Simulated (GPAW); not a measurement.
## Cl-CC-Cl chair monolayer in an electric field

Wanted: the out-of-plane polarisability of Cl-CC-Cl chair monolayer.

Calculated with GPAW 26.7.0; GPAW, PAW setups; layer in a repeated cell with vacuum, relaxation of atoms and in-plane cell, in the first sound run; inputs show where later runs differ.

### 1. Set-up

The cell holds 4 atoms: 2 Cl and 2 C. Cell: a = 2.508 Å, b = 2.508 Å, c = 22.067 Å, α = 90.0°, β = 90.0°, γ = 120.0°. Vacuum lies along c.

### 2. Relaxation

The atoms are relaxed first, since the surface dipole, and with it the work function, follows the positions of the outer layers.

Input file run.py:

```python
import json
import numpy as np
from ase import Atoms
from ase.filters import FrechetCellFilter
from ase.optimize import BFGS
from gpaw import GPAW, PW

slab = Atoms(
    ['Cl', 'C', 'C', 'Cl'],
    positions=[
        [1.25400, 0.72400, 9.00000],
        [1.25400, 0.72400, 10.78000],
        [-0.00000, 1.44799, 11.28667],
        [-0.00000, 1.44799, 13.06667]],
    cell=[[2.508, 0.0, 0.0], [-1.254, 2.17199, 0.0], [0.0, 0.0, 22.0667]],
    pbc=[True, True, True])

slab.calc = GPAW(mode=PW(600), xc='PBE', kpts={'size': (12, 12, 1), 'gamma': True},
                 occupations={'name': 'fermi-dirac', 'width': 0.05}, nbands='160%',
                 convergence={'density': 1e-05}, maxiter=200,
                 symmetry={'tolerance': 1e-3}, txt='slab.txt')
result = {}
# The in-plane cell is free; stress needs a cell that repeats along all three vectors
path = []
opt = BFGS(FrechetCellFilter(slab, mask=[1, 1, 0, 0, 0, 1]), maxstep=0.2)
opt.attach(lambda: path.append((slab.get_potential_energy(), slab.positions.tolist(), slab.get_forces().tolist())))
result['relaxed'] = bool(opt.run(fmax=0.02, steps=45))
result['path'] = path
result['cell'] = slab.cell.tolist()
print('in-plane lattice', slab.cell.cellpar().round(4)[[0, 1, 5]])
energy = slab.get_potential_energy()
fermi = slab.calc.get_fermi_level()
v = slab.calc.get_electrostatic_potential().mean((0, 1)) - fermi
n = slab.calc.get_pseudo_density().mean((0, 1))
L = slab.cell[2, 2]
z = np.arange(len(v)) * L / len(v)
low, high = slab.positions[:, 2].min(), slab.positions[:, 2].max()
below, above = np.interp([low - 6.8, high + 6.8], z, v)
slopes = [np.interp(x, z, np.gradient(v, z)) for x in (low - 6.8, high + 6.8)]
eps = np.array([[slab.calc.get_eigenvalues(k, s) for k in range(len(slab.calc.get_ibz_k_points()))]
                for s in range(slab.calc.get_number_of_spins())]) - fermi
top, bottom = eps[eps < 0].max(), eps[eps > 0].min()
dipole = slab.get_dipole_moment()[2]
print(f'energy {energy:.4f} eV, Fermi level {fermi:.4f} eV, dipole {dipole:.5f} e A')
print(f'potential 6.8 A off the faces, from the Fermi level: lower {below:.4f} eV, upper {above:.4f} eV')
print(f'slope of the potential there: lower {slopes[0]:.5f}, upper {slopes[1]:.5f} eV/A')
print(f'nearest levels on the mesh: {top:.4f} and {bottom:.4f} eV')
print('magnetic moment', round(slab.get_magnetic_moment(), 3))
result.update(energy=energy, fermi=fermi, dipole=dipole, below=below, above=above, slopes=slopes, edges=[top, bottom],
              z=z.tolist(), v=v.tolist(), n=n.tolist(), positions=slab.positions.tolist(),
              forces=slab.get_forces(apply_constraint=False).tolist(), moments=slab.get_magnetic_moments().tolist())
json.dump(result, open('result.json', 'w'))
```

The run is started by

```console
OMP_NUM_THREADS=1 OPENBLAS_NUM_THREADS=1 python run.py
```

What it wrote:

```text
Step          Energy          fmax
BFGS:    0      -16.293545        4.529661
BFGS:    1      -16.984719        3.604479
BFGS:    2      -18.049167        1.359018
BFGS:    3      -18.235772        1.412951
BFGS:    4      -18.387982        1.480098
BFGS:    5      -18.672298        2.286977
BFGS:    6      -18.780738        1.987127
BFGS:    7      -18.975223        1.150800
BFGS:    8      -19.038103        0.349420
BFGS:    9      -19.048329        0.288184
BFGS:   10      -19.050960        0.140092
BFGS:   11      -19.051853        0.008475
in-plane lattice [  2.9121   2.9121 120.    ]
energy -19.0519 eV, Fermi level 0.3440 eV, dipole -0.00031 e A
potential 6.8 A off the faces, from the Fermi level: lower 3.1735 eV, upper 3.1752 eV
slope of the potential there: lower -0.00035, upper -0.00042 eV/A
nearest levels on the mesh: -0.7769 and 0.7300 eV
magnetic moment 0.0
```

The job ended after 3.4 min (1 thread of Intel Xeon 6975P-C (Granite Rapids), shared host; peak memory 0.35 GiB).

This step gave:

```
dipole along the normal                    : -3.09e-4 e·Å
levels nearest the Fermi level on the mesh : -0.7769, 0.7300 eV from the Fermi level
```

Electrostatic potential energy of an electron (without an applied field's), less the Fermi level, planar mean against z:

| z (Å) | electrostatic potential energy of an electron (without an applied field's), less the Fermi level, planar mean (eV) |
| --- | --- |
| 0 | 3.17 |
| 1 | 3.17 |
| 2 | 3.17 |
| 3 | 3.17 |
| 4 | 3.17 |
| 5 | 3.17 |
| 6 | 3.17 |
| 7 | 3.14 |
| 8 | 1.75 |
| 9 | -23.2 |
| 10 | -1.53 |
| 11 | -18.2 |
| 12 | -1.76 |
| 13 | -23.0 |
| 14 | 1.35 |
| 15 | 3.13 |
| 16 | 3.18 |
| 17 | 3.18 |
| 18 | 3.18 |
| 19 | 3.18 |
| 20 | 3.18 |
| 21 | 3.17 |

Table of pseudo valence density, planar mean by z:

z (Å), pseudo valence density, planar mean (e/Å³) and a bar:
```
      6.0      0.000 
      6.5      0.000 
      7.0      0.003 
      7.5      0.018 #
      8.0      0.112 ####
      8.5      0.479 ##################
      9.0      0.621 ########################
      9.5      0.526 ####################
     10.0      0.296 ###########
     10.5      0.480 ##################
     11.0      0.788 ##############################
     11.5      0.526 ####################
     12.0      0.291 ###########
     12.5      0.483 ##################
     13.0      0.626 ########################
     13.5      0.538 ####################
     14.0      0.140 #####
     14.5      0.022 #
     15.0      0.003 
     15.5      0.001 
     16.0      0.000 
     16.5      0.000
```

The relaxation lowered the energy of the cell by 2.76 eV (energies extrapolated to zero smearing; the optimiser's log prints free energies). The largest force left on a free atom is 0.0085 eV/Å.

### 3. Plane waves, PBE

The work function is the vacuum plateau of the electrostatic potential less the Fermi level; a dipole layer lets the two faces have plateaus of their own.

This step: GPAW, PAW setups; slab in vacuum (GPAW 26.7.0).

The cell differs from the one that the last finished run ended in (c 22.067 → 22.018 Å).

run.py, as its differences from that of step 2:

```diff
@@ -3,4 +3,2 @@
 from ase import Atoms
-from ase.filters import FrechetCellFilter
-from ase.optimize import BFGS
 from gpaw import GPAW, PW
@@ -10,22 +8,15 @@
     positions=[
-        [1.25400, 0.72400, 9.00000],
-        [1.25400, 0.72400, 10.78000],
-        [-0.00000, 1.44799, 11.28667],
-        [-0.00000, 1.44799, 13.06667]],
-    cell=[[2.508, 0.0, 0.0], [-1.254, 2.17199, 0.0], [0.0, 0.0, 22.0667]],
-    pbc=[True, True, True])
+        [1.45606, 0.84066, 9.00000],
+        [1.45606, 0.84066, 10.75498],
+        [-0.00000, 1.68131, 11.26323],
+        [-0.00000, 1.68131, 13.01821]],
+    cell=[[2.91213, -0.0, 0.0], [-1.45606, 2.52197, 0.0], [0.0, 0.0, 22.0182]],
+    pbc=[True, True, False])
 
-slab.calc = GPAW(mode=PW(600), xc='PBE', kpts={'size': (12, 12, 1), 'gamma': True},
+slab.calc = GPAW(mode=PW(500), xc='PBE', kpts={'size': (12, 12, 1), 'gamma': True},
                  occupations={'name': 'fermi-dirac', 'width': 0.05}, nbands='160%',
                  convergence={'density': 1e-05}, maxiter=200,
+                 poissonsolver={'dipolelayer': 'xy'},
                  symmetry={'tolerance': 1e-3}, txt='slab.txt')
 result = {}
-# The in-plane cell is free; stress needs a cell that repeats along all three vectors
-path = []
-opt = BFGS(FrechetCellFilter(slab, mask=[1, 1, 0, 0, 0, 1]), maxstep=0.2)
-opt.attach(lambda: path.append((slab.get_potential_energy(), slab.positions.tolist(), slab.get_forces().tolist())))
-result['relaxed'] = bool(opt.run(fmax=0.02, steps=45))
-result['path'] = path
-result['cell'] = slab.cell.tolist()
-print('in-plane lattice', slab.cell.cellpar().round(4)[[0, 1, 5]])
 energy = slab.get_potential_energy()
```

What it wrote:

```text
energy -19.0223 eV, Fermi level 0.3518 eV, dipole 0.00015 e A
potential 6.8 A off the faces, from the Fermi level: lower 3.1761 eV, upper 3.1733 eV
slope of the potential there: lower 0.00007, upper -0.00007 eV/A
nearest levels on the mesh: -0.7778 and 0.7293 eV
magnetic moment 0.0
```

It took 12 s on 1 thread; peak memory 0.21 GiB.

Numbers from this step:

```yaml
dipole_along_the_normal: 1.51e-4 e·Å
levels_nearest_the_fermi_level_on_the_mesh: -0.7778, 0.7293 eV from the Fermi level
upper_work_function: 3.173 eV
lower_work_function: 3.176 eV
upper_ionisation_energy: 3.951 eV
```

Electrostatic potential energy of an electron (without an applied field's), less the Fermi level, planar mean against z:

| z (Å) | electrostatic potential energy of an electron (without an applied field's), less the Fermi level, planar mean (eV) |
| --- | --- |
| 0.0 | 3.17 |
| 0.5 | 3.18 |
| 1.0 | 3.18 |
| 1.5 | 3.18 |
| 2.0 | 3.18 |
| 2.5 | 3.18 |
| 3.0 | 3.18 |
| 3.5 | 3.18 |
| 4.0 | 3.18 |
| 4.5 | 3.18 |
| 5.0 | 3.18 |
| 5.5 | 3.18 |
| 6.0 | 3.18 |
| 6.5 | 3.17 |
| 7.0 | 3.14 |
| 7.5 | 2.94 |
| 8.0 | 1.62 |
| 8.5 | -6.21 |
| 9.0 | -23.3 |
| 9.5 | -7.32 |
| 10.0 | -1.55 |
| 10.5 | -10.5 |
| 11.0 | -18.2 |
| 11.5 | -11.1 |
| 12.0 | -1.66 |
| 12.5 | -6.77 |
| 13.0 | -23.1 |
| 13.5 | -6.75 |
| 14.0 | 1.51 |
| 14.5 | 2.92 |
| 15.0 | 3.13 |
| 15.5 | 3.17 |
| 16.0 | 3.17 |
| 16.5 | 3.17 |
| 17.0 | 3.17 |
| 17.5 | 3.17 |
| 18.0 | 3.17 |
| 18.5 | 3.17 |
| 19.0 | 3.17 |
| 19.5 | 3.17 |
| 20.0 | 3.17 |
| 20.5 | 3.17 |
| 21.0 | 3.17 |
| 21.5 | 3.17 |

Pseudo valence density, planar mean against z:

z (Å), pseudo valence density, planar mean (e/Å³) and a bar:
```
      6.0      0.000 
      6.5      0.000 
      7.0      0.003 
      7.5      0.019 #
      8.0      0.122 #####
      8.5      0.500 ###################
      9.0      0.621 #######################
      9.5      0.509 ###################
     10.0      0.297 ###########
     10.5      0.496 ###################
     11.0      0.801 ##############################
     11.5      0.509 ###################
     12.0      0.296 ###########
     12.5      0.497 ###################
     13.0      0.622 #######################
     13.5      0.516 ###################
     14.0      0.129 #####
     14.5      0.020 #
     15.0      0.003 
     15.5      0.001 
     16.0      0.000
```

The layer is gapped, so the Fermi level lies somewhere inside the gap, set by smearing and numerics, and these work functions are no property of the material; the band edges below the vacuum level are. The potential is flat to 7.1e-5 eV/Å where it is read, so the vacuum is wide enough.

### 4. In a field

A uniform field along the normal polarises the slab; the atoms stay fixed, so this is the electronic response alone.

run.py, as its differences from that of step 3:

```diff
@@ -4,2 +4,3 @@
 from gpaw import GPAW, PW
+from gpaw.external import ConstantElectricField
 
@@ -19,2 +20,3 @@
                  poissonsolver={'dipolelayer': 'xy'},
+                 external=ConstantElectricField(-0.2, [0, 0, 1]),
                  symmetry={'tolerance': 1e-3}, txt='slab.txt')
```

What it wrote:

```text
energy -19.0267 eV, Fermi level 0.3493 eV, dipole -0.04434 e A
potential 6.8 A off the faces, from the Fermi level: lower 2.6312 eV, upper 3.7239 eV
slope of the potential there: lower -0.00027, upper -0.00041 eV/A
nearest levels on the mesh: -0.7753 and 0.7280 eV
magnetic moment 0.0
```

Run time: 37 s. Hardware: 1 thread; peak memory 0.34 GiB.

Numbers from this step:

- dipole along the normal: -0.04434 e·Å
- levels nearest the Fermi level on the mesh: -0.7753, 0.7280 eV from the Fermi level
- potential below the slab, the applied field's own ramp left out: 2.631 eV from the Fermi level
- potential above the slab, the applied field's own ramp left out: 3.724 eV from the Fermi level

Electrostatic potential energy of an electron (without an applied field's), less the Fermi level, planar mean against z:

| z (Å) | electrostatic potential energy of an electron (without an applied field's), less the Fermi level, planar mean (eV) |
| --- | --- |
| 0 | 3.18 |
| 1 | 2.63 |
| 2 | 2.63 |
| 3 | 2.63 |
| 4 | 2.63 |
| 5 | 2.63 |
| 6 | 2.63 |
| 7 | 2.60 |
| 8 | 1.11 |
| 9 | -23.6 |
| 10 | -1.73 |
| 11 | -18.2 |
| 12 | -1.49 |
| 13 | -22.7 |
| 14 | 2.02 |
| 15 | 3.68 |
| 16 | 3.72 |
| 17 | 3.72 |
| 18 | 3.72 |
| 19 | 3.72 |
| 20 | 3.72 |
| 21 | 3.72 |

The dipole is now -0.0443 e Å, against 1.5e-4 in the run without a field.

### 5. Field on

run.py, as its differences from that of step 4:

```diff
@@ -20,3 +20,3 @@
                  poissonsolver={'dipolelayer': 'xy'},
-                 external=ConstantElectricField(-0.2, [0, 0, 1]),
+                 external=ConstantElectricField(-0.1, [0, 0, 1]),
                  symmetry={'tolerance': 1e-3}, txt='slab.txt')
```

What it wrote:

```text
energy -19.0234 eV, Fermi level 0.3509 eV, dipole -0.02217 e A
potential 6.8 A off the faces, from the Fermi level: lower 2.9026 eV, upper 3.4488 eV
slope of the potential there: lower -0.00010, upper -0.00024 eV/A
nearest levels on the mesh: -0.7769 and 0.7293 eV
magnetic moment 0.0
```

Run time: 34 s. Hardware: 1 thread; peak memory 0.34 GiB.

This step gave:

| Property | Result |
| --- | --- |
| dipole along the normal | -0.02217 e·Å |
| levels nearest the Fermi level on the mesh | -0.7769, 0.7293 eV from the Fermi level |
| potential below the slab, the applied field's own ramp left out | 2.903 eV from the Fermi level |
| potential above the slab, the applied field's own ramp left out | 3.449 eV from the Fermi level |

Table of electrostatic potential energy of an electron (without an applied field's), less the Fermi level, planar mean by z:

| z (Å) | electrostatic potential energy of an electron (without an applied field's), less the Fermi level, planar mean (eV) |
| --- | --- |
| 0.0 | 3.18 |
| 0.5 | 2.90 |
| 1.0 | 2.90 |
| 1.5 | 2.90 |
| 2.0 | 2.90 |
| 2.5 | 2.90 |
| 3.0 | 2.90 |
| 3.5 | 2.90 |
| 4.0 | 2.90 |
| 4.5 | 2.90 |
| 5.0 | 2.90 |
| 5.5 | 2.90 |
| 6.0 | 2.90 |
| 6.5 | 2.90 |
| 7.0 | 2.87 |
| 7.5 | 2.67 |
| 8.0 | 1.37 |
| 8.5 | -6.43 |
| 9.0 | -23.4 |
| 9.5 | -7.45 |
| 10.0 | -1.64 |
| 10.5 | -10.5 |
| 11.0 | -18.2 |
| 11.5 | -11.0 |
| 12.0 | -1.57 |
| 12.5 | -6.64 |
| 13.0 | -22.9 |
| 13.5 | -6.53 |
| 14.0 | 1.76 |
| 14.5 | 3.19 |
| 15.0 | 3.41 |
| 15.5 | 3.44 |
| 16.0 | 3.45 |
| 16.5 | 3.45 |
| 17.0 | 3.45 |
| 17.5 | 3.45 |
| 18.0 | 3.45 |
| 18.5 | 3.45 |
| 19.0 | 3.45 |
| 19.5 | 3.45 |
| 20.0 | 3.45 |
| 20.5 | 3.45 |
| 21.0 | 3.45 |
| 21.5 | 3.45 |

The dipole is now -0.0222 e Å, against 1.5e-4 in the run without a field.

### 6. In a field

run.py, as its differences from that of step 5:

```diff
@@ -20,3 +20,3 @@
                  poissonsolver={'dipolelayer': 'xy'},
-                 external=ConstantElectricField(-0.1, [0, 0, 1]),
+                 external=ConstantElectricField(-0.05, [0, 0, 1]),
                  symmetry={'tolerance': 1e-3}, txt='slab.txt')
```

What it wrote:

```text
energy -19.0226 eV, Fermi level 0.3510 eV, dipole -0.01108 e A
potential 6.8 A off the faces, from the Fermi level: lower 3.0389 eV, upper 3.3120 eV
slope of the potential there: lower -0.00002, upper -0.00016 eV/A
nearest levels on the mesh: -0.7771 and 0.7298 eV
magnetic moment 0.0
```

The job ended after 36 s (1 thread; peak memory 0.34 GiB).

Electrostatic potential energy of an electron (without an applied field's), less the Fermi level, planar mean against z:

| z (Å) | electrostatic potential energy of an electron (without an applied field's), less the Fermi level, planar mean (eV) |
| --- | --- |
| 0 | 3.18 |
| 1 | 3.04 |
| 2 | 3.04 |
| 3 | 3.04 |
| 4 | 3.04 |
| 5 | 3.04 |
| 6 | 3.04 |
| 7 | 3.00 |
| 8 | 1.50 |
| 9 | -23.3 |
| 10 | -1.60 |
| 11 | -18.2 |
| 12 | -1.62 |
| 13 | -23.0 |
| 14 | 1.63 |
| 15 | 3.27 |
| 16 | 3.31 |
| 17 | 3.31 |
| 18 | 3.31 |
| 19 | 3.31 |
| 20 | 3.31 |
| 21 | 3.31 |

### 7. Field on

run.py, as its differences from that of step 6:

```diff
@@ -20,3 +20,3 @@
                  poissonsolver={'dipolelayer': 'xy'},
-                 external=ConstantElectricField(-0.05, [0, 0, 1]),
+                 external=ConstantElectricField(0.05, [0, 0, 1]),
                  symmetry={'tolerance': 1e-3}, txt='slab.txt')
```

What it wrote:

```text
energy -19.0226 eV, Fermi level 0.3510 eV, dipole 0.01108 e A
potential 6.8 A off the faces, from the Fermi level: lower 3.3120 eV, upper 3.0389 eV
slope of the potential there: lower 0.00016, upper 0.00002 eV/A
nearest levels on the mesh: -0.7771 and 0.7298 eV
magnetic moment 0.0
```

The job ended after 36 s (1 thread; peak memory 0.34 GiB).

Table of electrostatic potential energy of an electron (without an applied field's), less the Fermi level, planar mean by z:

| z (Å) | electrostatic potential energy of an electron (without an applied field's), less the Fermi level, planar mean (eV) |
| --- | --- |
| 0.0 | 3.18 |
| 0.5 | 3.31 |
| 1.0 | 3.31 |
| 1.5 | 3.31 |
| 2.0 | 3.31 |
| 2.5 | 3.31 |
| 3.0 | 3.31 |
| 3.5 | 3.31 |
| 4.0 | 3.31 |
| 4.5 | 3.31 |
| 5.0 | 3.31 |
| 5.5 | 3.31 |
| 6.0 | 3.31 |
| 6.5 | 3.31 |
| 7.0 | 3.27 |
| 7.5 | 3.07 |
| 8.0 | 1.75 |
| 8.5 | -6.10 |
| 9.0 | -23.2 |
| 9.5 | -7.25 |
| 10.0 | -1.51 |
| 10.5 | -10.5 |
| 11.0 | -18.2 |
| 11.5 | -11.1 |
| 12.0 | -1.70 |
| 12.5 | -6.84 |
| 13.0 | -23.2 |
| 13.5 | -6.86 |
| 14.0 | 1.38 |
| 14.5 | 2.79 |
| 15.0 | 3.00 |
| 15.5 | 3.03 |
| 16.0 | 3.04 |
| 16.5 | 3.04 |
| 17.0 | 3.04 |
| 17.5 | 3.04 |
| 18.0 | 3.04 |
| 18.5 | 3.04 |
| 19.0 | 3.04 |
| 19.5 | 3.04 |
| 20.0 | 3.04 |
| 20.5 | 3.04 |
| 21.0 | 3.04 |
| 21.5 | 3.04 |

### 8. In a field

run.py, as its differences from that of step 7:

```diff
@@ -20,3 +20,3 @@
                  poissonsolver={'dipolelayer': 'xy'},
-                 external=ConstantElectricField(0.05, [0, 0, 1]),
+                 external=ConstantElectricField(0.1, [0, 0, 1]),
                  symmetry={'tolerance': 1e-3}, txt='slab.txt')
```

What it wrote:

```text
energy -19.0234 eV, Fermi level 0.3509 eV, dipole 0.02217 e A
potential 6.8 A off the faces, from the Fermi level: lower 3.4488 eV, upper 2.9025 eV
slope of the potential there: lower 0.00024, upper 0.00010 eV/A
nearest levels on the mesh: -0.7769 and 0.7293 eV
magnetic moment 0.0
```

The job ended after 35 s (1 thread; peak memory 0.34 GiB).

The dipole is now 0.0222 e Å, against 1.5e-4 in the run without a field.

### 9. In a field

run.py, as its differences from that of step 8:

```diff
@@ -20,3 +20,3 @@
                  poissonsolver={'dipolelayer': 'xy'},
-                 external=ConstantElectricField(0.1, [0, 0, 1]),
+                 external=ConstantElectricField(0.2, [0, 0, 1]),
                  symmetry={'tolerance': 1e-3}, txt='slab.txt')
```

What it wrote:

```text
energy -19.0267 eV, Fermi level 0.3493 eV, dipole 0.04434 e A
potential 6.8 A off the faces, from the Fermi level: lower 3.7239 eV, upper 2.6312 eV
slope of the potential there: lower 0.00041, upper 0.00027 eV/A
nearest levels on the mesh: -0.7753 and 0.7280 eV
magnetic moment 0.0
```

The job ended after 36 s (1 thread; peak memory 0.34 GiB).

[end of part 1 of 2]

[Logs are printed without paths, hosts, clocks, repeated set-up lines and the standing remarks that a program may print on its own settings, such as how far it seeks lower states.]

[Hosts, paths, dates, database ids (printed as entryN), source tags and the programs' standing remarks are cut or masked in the printed files.]
